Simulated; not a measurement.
# Ge5H (hydrogen-terminated (111) film, 10 layers): band gap by G0W0 on HSE06, part 2 of 2

Wanted: the gap of Ge5H (hydrogen-terminated (111) film, 10 layers) with a many-body correction, and the time that it takes.

HSE06, then G0W0 on it, plane waves, PAW. Known limits of the many-body steps: finite bands, screening cutoff and k mesh; no spin-orbit coupling in G0W0.

So far. Step 2 (The starting point: HSE06): Over mesh and listed points the gap is 1.001 eV, direct, at k = Γ. The program's warnings for this run: metallic iterate.

In doubt: masses and optical values from hybrid runs of this build are listed as unsure, which bears on the screening that GW takes from such a start.

## Step 3: G0W0 on the 6×6×1 mesh

G0W0 replaces the xc potential by a self-energy built once from the orbitals of the start. Levels are corrected in the window of bands that the input names, at points of the mesh.

This step: G0W0 on HSE06, plane waves, PAW; PAW set soft_1.

Contents of input.yaml:

```yaml
crystal:
  lattice:
    - [4.000810168, 0.0, 0.0]
    - [-2.000405084, 3.4648032412, 0.0]
    - [0.0, 0.0, 57.0]
  atoms:
    - { symbol: Ge, position: [0.3333333333, 0.6666666667, 0.3788484004] }
    - { symbol: Ge, position: [0.0, 0.0, 0.3925667021] }
    - { symbol: Ge, position: [0.0, 0.0, 0.4354536141] }
    - { symbol: Ge, position: [0.6666666667, 0.3333333333, 0.4498048235] }
    - { symbol: Ge, position: [0.6666666667, 0.3333333333, 0.4928244269] }
    - { symbol: Ge, position: [0.3333333333, 0.6666666667, 0.5071755731] }
    - { symbol: Ge, position: [0.3333333333, 0.6666666667, 0.5501951765] }
    - { symbol: Ge, position: [0.0, 0.0, 0.5645463859] }
    - { symbol: Ge, position: [0.0, 0.0, 0.6074332979] }
    - { symbol: Ge, position: [0.6666666667, 0.3333333333, 0.6211515996] }
    - { symbol: H, position: [0.3333333333, 0.6666666667, 0.3516051831] }
    - { symbol: H, position: [0.6666666667, 0.3333333333, 0.6483948169] }
  periodic: [true, true, false]
kpoints:
  mp_grid: { grid: [6, 6, 1] }
hamiltonian:
  xc: hse06
  pseudopotentials: { kind: paw, paw: { folder: soft_1 } }
scf:
  occupations: { method: fixed }
gw:
  n_empty_bands: 541
  ecut_chi: 45
  qp_bands: [v4, c4]
  qp_kpoints: band_edges
  screening: { model: contour_deformation }
```

Started as:

```sh
$ dft run input.yaml --threads 3 --pin off --max-ram 92160MiB --backend cuda --events-out ev --progress --plain --runs-dir out --devices 1 --max-vram 13GiB
```

Numbers of over 12 decimals in the logs are rounded to 6 here.

What it wrote:

```text
GPUs: using 1 of 1 available (devices: 1).
[...]
GPU FFT provider: cuFFT
GPU libraries: cuBLAS 13.8.2, cuFFT 12.4.0, cuSOLVER 12.3.4
Crystal: 12 atoms, lattice volume = 790.135 Å³
Basis set: ecut = 420 eV, 15563 PW (Γ)
Bands: 86, of which v1, the nominal top of the filled ones, is band 71 counted from 1 (70 counted from 0)
Symmetry: 12 space group operations
[...]
k-points: 7 of 36
[...]
GPU buffer pool allocated for 279936 grid points (all kernels)
[...]
SCF iter   9: F=-42980.939714 eV  HF=-42980.939718 eV  |F-HF|=3.98e-6  |Δ(HF+E_count)|=   9.82e-6  Δρ=1.06e-5  dr2=3.50e-6  ethr=7.74e-8  ⟨swp⟩=4.1  Hψ=1494  notcnv=0
SCF 1 stopped early in 9 iterations: F = -42980.939714 eV  dr2 = 3.50e-6
[...]
GPU FFT provider: cuFFT
GPU libraries: cuBLAS 13.8.2, cuFFT 12.4.0, cuSOLVER 12.3.4
[...]
GPU buffer pool allocated for 279936 grid points (all kernels)
[...]
Frozen-core exchange: fock
SCF iter   1: F=—  HF=-42989.994934 eV  |F-HF|=—  |Δ(HF+E_count)|=         —  Δρ=4.98e-3  dr2=6.48e-2  ethr=2.46e-8  ⟨swp⟩=14.9  Hψ=4421  notcnv=0
[...]
SCF iter   8: F=-42989.954376 eV  HF=-42989.954397 eV  |F-HF|=2.05e-5  |Δ(HF+E_count)|=   8.67e-6  Δρ=9.49e-6  dr2=2.24e-5  ethr=1.04e-8  ⟨swp⟩=3.7  Hψ=1484  notcnv=0
SCF 2 stopped early in 8 iterations: F = -42989.954376 eV  dr2 = 2.24e-5
hybrid outer 1: dexx = +5.405e-2 eV, tail = 3.71e-4 eV
GPU FFT provider: cuFFT
GPU libraries: cuBLAS 13.8.2, cuFFT 12.4.0, cuSOLVER 12.3.4
GPU buffer pool allocated for 279936 grid points (all kernels)
[...]
Frozen-core exchange: fock
SCF iter   1: F=—  HF=-42989.956139 eV  |F-HF|=—  |Δ(HF+E_count)|=         —  Δρ=4.93e-5  dr2=9.81e-6  ethr=1.31e-6  ⟨swp⟩=3.6  Hψ=1407  notcnv=0
[...]
SCF iter   5: F=-42989.956148 eV  HF=-42989.956148 eV  |F-HF|=5.59e-9  |Δ(HF+E_count)|=   1.16e-8  Δρ=3.96e-7  dr2=1.60e-8  ethr=4.48e-11  ⟨swp⟩=3.6  Hψ=1441  notcnv=0
SCF 3 converged in 5 iterations: F = -42989.956148 eV  dr2 = 1.60e-8
[...]
NSCF: frozen V_eff on 7 k-points
Exchange-term sweep: 0 of 7 (spin, k) points
Exchange-term sweep: 1 of 7 (spin, k) points, by pair densities for want of memory
Exchange-term sweep: 2 of 7 (spin, k) points, by pair densities for want of memory
Exchange-term sweep: 3 of 7 (spin, k) points, by pair densities for want of memory
Exchange-term sweep: 4 of 7 (spin, k) points, by pair densities for want of memory
Exchange-term sweep: 5 of 7 (spin, k) points, by pair densities for want of memory
Exchange-term sweep: 6 of 7 (spin, k) points, by pair densities for want of memory
Exchange-term sweep: 7 of 7 (spin, k) points, by pair densities for want of memory
G₀W₀ screening: q 1/7
[... further progress lines ...]
[...]
Free energy (F): -42989.956149 eV
Frozen-core exchange: fock
[...]
Internal energy: -42989.956149 eV  (E = F + TS)
E sigma→0 (E₀):  -42989.956149 eV
Fermi energy:    -4.626159 eV
[...]
--- Band table (eV; the first three rows and the last of 7) ---
  k-point 0: bands = [... 67 lower, -4.9752, -4.9752, -4.6262, -4.6262, -3.6253, -3.4563, -3.2396, -3.1121, ... 3 higher]
  k-point 1: bands = [... 67 lower, -5.9449, -5.5243, -5.4799, -5.0969, -2.4311, -2.2277, -2.1982, -2.0706, ... 3 higher]
  k-point 2: bands = [... 67 lower, -6.7520, -6.2606, -6.2092, -5.8583, -3.0953, -2.9739, -2.7425, -2.3750, ... 3 higher]
  k-point 6: bands = [... 67 lower, -7.4849, -7.2556, -7.2556, -7.1663, -2.0190, -2.0190, -1.9547, -0.8847, ... 3 higher]
  the weakly bound empty levels are not read free of the cell's end (exact_exchange)
  guard bands above this table: 8 of the run's 86 bands. The solve was not asked for them (output.publish_guard_bands: true or output.eigenvalues: true publishes all)
--- G₀W₀: contour deformation, 7 samples at zero and on the imaginary axis and 2 off it, 36 q-points, 541 empty bands' worth ---
  eigenvalues of the whole cell's RPA ε∞ on this k-mesh (on a slab, of 1 + 4πα/V) = 1.2704, 5.7751, 5.7751; static W/v taken at q = 0 is 0.320283
  bands read: the sum over 612 bands ends inside a degenerate multiplet in 1 slot, whose members it reads at an even weight; the widest, k=6: bands 612 to 613 (counted from 1) at 1/2 each
  gw.qp_kpoints: band_edges: 5 of 7 stored k-points solved, in 1 pass; an edge of the gap read off the rows below is read off those points alone
    valence top: of the k-points left out ik 4 came nearest to being solved in a further pass, in band 71 (counted from 1, as in the quasiparticle table): it holds the edge there only if its correction is more favourable than any solved in that band by at least 1.031 eV; those differ by 0.052 eV
    conduction bottom: of the k-points left out ik 5 came nearest to being solved in a further pass, in band 72 (counted from 1, as in the quasiparticle table): it holds the edge there only if its correction is more favourable than any solved in that band by at least 0.883 eV; those differ by 0.291 eV
    ik  band        ε_KS         Σx   Σc(E_QP)       V_xc       Z   E_QP_lin       E_QP  E_QP is
     0    68     -4.9752   -15.2795     1.1069   -14.3132  0.7747    -4.8350    -4.8346  root
     0    69     -4.9752   -15.2795     1.1069   -14.3132  0.7747    -4.8350    -4.8346  root
     0    70     -4.6262   -15.3402     1.0168   -14.4962  0.7792    -4.4539    -4.4534  root
     0    71     -4.6262   -15.3402     1.0168   -14.4962  0.7792    -4.4539    -4.4534  root
     0    72     -3.6253    -9.8450    -3.0477   -13.3411  0.7820    -3.1723    -3.1769  root
     0    73     -3.4563    -9.8138    -3.0452   -13.3298  0.7798    -2.9802    -2.9855  root
     0    74     -3.2396   -10.8889    -2.9932   -14.4884  0.7802    -2.6239    -2.6334  root
     0    75     -3.1121   -10.6689    -3.0687   -14.2852  0.7795    -2.5572    -2.5646  root
     1    68     -5.9449   -15.0974     1.3711   -13.8406  0.7657    -5.8309    -5.8306  root
     1    69     -5.5243   -14.8972     1.1550   -13.9200  0.7743    -5.3471    -5.3465  root
     1    70     -5.4799   -15.1535     1.2297   -14.0537  0.7709    -5.3503    -5.3500  root
     1    71     -5.0969   -15.2267     1.1251   -14.2659  0.7760    -4.9331    -4.9326  root
     1    72     -2.4311    -9.7078    -3.1727   -13.3384  0.7787    -1.9682    -1.9733  root
     1    73     -2.2277    -7.8523    -3.3116   -11.3942  0.7771    -1.9962    -1.9974  root
     1    74     -2.1982    -8.5613    -3.3615   -12.2212  0.7763    -1.8980    -1.8999  root
     1    75     -2.0706    -8.5475    -3.3166   -12.2212  0.7730    -1.7103    -1.7135  root
     2    68     -6.7520   -15.0604     1.6414   -13.5246  0.7579    -6.6466    -6.6463  root
     2    69     -6.2606   -15.1065     1.4868   -13.7388  0.7642    -6.1418    -6.1414  root
     2    70     -6.2092   -14.9426     1.3786   -13.7263  0.7693    -6.0473    -6.0469  root
     2    71     -5.8583   -15.1679     1.3707   -13.9510  0.7706    -5.7050    -5.7043  root
     2    72     -3.0953    -7.5091    -3.2028   -10.8786  0.7831    -2.9280    -2.9285  root
     2    73     -2.9739    -9.2605    -3.0991   -12.7361  0.7812    -2.5942    -2.5974  root
     2    74     -2.7425    -7.5363    -3.3107   -11.0407  0.7799    -2.5480    -2.5489  root
     2    75     -2.3750    -7.8324    -3.2938   -11.3845  0.7767    -2.1147    -2.1166  root
     3    68     -7.0703   -15.0721     1.7530   -13.4262  0.7544    -6.9636    -6.9632  root
     3    69     -6.5746   -15.1149     1.5961   -13.6379  0.7607    -6.4558    -6.4555  root
     3    70     -6.5232   -15.0055     1.5095   -13.6573  0.7652    -6.3625    -6.3619  root
     3    71     -6.1693   -15.1721     1.4782   -13.8475  0.7681    -6.0161    -6.0158  root
     3    72     -3.2020    -9.1767    -3.0707   -12.6024  0.7820    -2.8442    -2.8470  root
     3    73     -3.1384    -7.6266    -3.2652   -11.0670  0.7831    -2.9625    -2.9632  root
     3    74     -2.9210    -7.3819    -3.2835   -10.8391  0.7806    -2.7467    -2.7474  root
     3    75     -2.7247    -6.9898    -3.3382   -10.4538  0.7830    -2.5985    -2.5988  root
     6    68     -7.4849   -14.7197     1.8106   -12.9965  0.7507    -7.3978    -7.3976  root
     6    69     -7.2556   -14.8093     1.7433   -13.2055  0.7560    -7.1164    -7.1161  root
     6    70     -7.2556   -14.8093     1.7433   -13.2055  0.7560    -7.1164    -7.1161  root
     6    71     -7.1663   -14.8841     1.7377   -13.2677  0.7559    -7.0455    -7.0451  root
     6    72     -2.0190    -7.3932    -3.4568   -11.0270  0.7795    -1.8413    -1.8420  root
     6    73     -2.0190    -7.3932    -3.4568   -11.0270  0.7795    -1.8413    -1.8420  root
     6    74     -1.9547    -7.4150    -3.4636   -11.0687  0.7790    -1.7640    -1.7647  root
     6    75     -0.8847    -7.6467    -3.6700   -11.6187  0.7649    -0.5795    -0.5827  root
```

Wall time 5.1 min (1 × NVIDIA H100 80GB HBM3 (shared by 6 runs) with 3 threads of AMD EPYC 7R13 (Zen 3), shared host); peak memory 4.4 GiB.

Numbers from this step:

| Item | Value |
| --- | --- |
| bands summed | 612 |
| plane waves in the screening matrix | 531 |
| q-points in the mesh | 36 |
| G0W0 gap over the corrected points | 1.276 eV |
| k of the valence top | 0, 0, 0 |
| k of the conduction bottom | 0, 0, 0 |
| starting gap on the mesh | 1.001 eV |
| Z at the valence top | 0.7792 |
| Z at the conduction bottom | 0.7820 |
| least direct G0W0 gap over the corrected points | 1.276 eV |

Over 5 of 7 irreducible mesh points the G0W0 gap is 1.276 eV, direct, at k = Γ. The HSE06 gap of this run on the mesh is 1.001 eV. The two states that bound the G0W0 gap lie that far apart at the start, so the correction of the gap is 1.276 − 1.001 = +0.275 eV. The program's warnings for this run: metallic iterate.

Labels follow the order of the start: v1 is the top filled band, c1 the lowest empty one; levels that stay degenerate share a row, the window can cut a multiplet, doubted levels are not marked in this list, bands outside the window were not corrected, and the list may be a part of the corrected levels. The levels before and after the correction (eV, zero at the valence-band top of each column):

```csv
,conduction bottom,valence top
HSE06,1.00,0.00
G0W0,1.28,0.00
```

```csv
,level,occupation,energy (eV)
HSE06,Γ v4-v3,2,-0.349
HSE06,Γ v2-v1,2,0.000
HSE06,Γ c1,0,1.001
HSE06,Γ c2,0,1.170
HSE06,Γ c3,0,1.387
HSE06,Γ c4,0,1.514
G0W0,Γ v4-v3,2,-0.381
G0W0,Γ v2-v1,2,0.000
G0W0,Γ c1,0,1.276
G0W0,Γ c2,0,1.468
G0W0,Γ c3,0,1.820
G0W0,Γ c4,0,1.889
```

The parts of the quasiparticle energy for the two states that bound the G0W0 gap, in eV on the run's own scale (QP = start + Σx + Σc − Vxc, with Σc at the quasiparticle energy):

```
             edge  k  band   start       Σx      Σc      Vxc      Z      QP
      valence top  Γ    70  −4.626  −15.340   1.017  −14.496  0.779  −4.453
conduction bottom  Γ    72  −3.625   −9.845  −3.048  −13.341  0.782  −3.177
```

For a hybrid start, Vxc holds its share of exact exchange.

## Step 4: Side by side

Each gap is the least one over the points named; times are wall times on shared hosts, not benchmarks. A G0W0 time includes the run's own self-consistent start. Runs with listed points see these and the mesh alone, so an edge that moves elsewhere is missed.

```
     level   mesh       files, cutoff  bands summed, screening                          points  gap (eV)  valence top  conduction bottom  least direct gap (eV)     time
     HSE06  6×6×1  soft_1 PAW, 420 eV                        -          mesh and listed points     1.001            Γ                  Γ                  1.001    2 min
G0W0@HSE06  6×6×1  soft_1 PAW, 420 eV               612, 45 eV  5 of 7 irreducible mesh points     1.276            Γ                  Γ                  1.276  5.1 min
```

## Step 5: What came out

| Property | Result |
| --- | --- |
| HSE06 gap over mesh and listed points | 1.001 eV, direct, at k = Γ |
| G0W0@HSE06 gap over 5 of 7 irreducible mesh points | 1.276 eV, direct, at k = Γ |
| GW settings | 6×6×1 mesh, 541 empty bands, screening to 45 eV, PAW set soft_1 files |
| known limits | finite bands, screening cutoff and k mesh; no spin-orbit coupling in G0W0 |

What this shows: Over 5 of 7 irreducible mesh points the G0W0 gap is 1.276 eV, direct, at k = Γ. The HSE06 gap of this run on the mesh is 1.001 eV. The two states that bound the G0W0 gap lie that far apart at the start, so the correction of the gap is 1.276 − 1.001 = +0.275 eV. The valence state moves by −4.453 − (−4.626) = +0.173 eV and the conduction state by −3.177 − (−3.625) = +0.448 eV, on the run's own scale; how far single levels stand from their limit in bands is not shown. Both edges that HSE06 shows over mesh and listed points lie at k points where levels were corrected. Levels at other points were not corrected, so a lower G0W0 gap elsewhere in the zone is not ruled out. No second run with other bands and screening cutoff is shown, so the distance to the basis limit is not known. On another start, G0W0@PBEsol runs of this series (6×6×1 mesh, soft_1 PAW; not shown as steps) give 0.748 eV with 542 bands and 41 eV and 0.853 eV with 1236 bands and 75 eV. The program doubts an edge level of G0W0@PBEsol with 542 bands (6×6×1, soft_1 PAW). G0W0 on other starts in this series, not shown as steps and not all at these settings: 0.748 eV on PBEsol (6×6×1, soft_1 PAW, 542 bands, 41 eV). The program doubts an edge level of G0W0@PBEsol with 542 bands (6×6×1, soft_1 PAW). Two runs of this series at another level, not shown as steps, test spin-orbit coupling. PBEsol+SOC against PBEsol: 0.203 − 0.300 = −0.097 eV, with the same mesh, set of files (read in its fully relativistic form for the spin-orbit run) and cutoff, and both edges at the same k points. The spin-orbit run sees mesh and listed points alone, so its gap is an upper bound: the coupling can move an edge off these points, and the change over the zone, its sign included where it is small, is not known. What spin-orbit coupling does to the G0W0 levels was not computed, so no sum with the G0W0 gap is formed. For the G0W0 step: the program's warnings for this run: metallic iterate. The G0W0 runs are scalar-relativistic. No pair of G0W0 runs that differ in the mesh alone is shown (6×6×1 is a supercell whose nearest images lie 24 Å apart), so the error from the mesh is not known here. G0W0 is shown with one set of atomic data (soft_1 PAW), so the error from the files is not known here.

[Paths, hosts, dates, memory and timing lines, banners, echoed tables and standing remarks are left out of the program output.]

[Logs are printed without paths, hosts, clocks, repeated set-up lines and the standing remarks that a program may print on its own settings, such as how far it seeks lower states.]

[Runs of the session that timed out or met a known fault of the program may be left out.]

[Cells called generated may have been cut or substituted from an entry of the Crystallography Open Database or the Materials Project.]

[Hosts, paths, dates, database ids (printed as entryN), source tags and the programs' standing remarks are cut or masked in the printed files.]
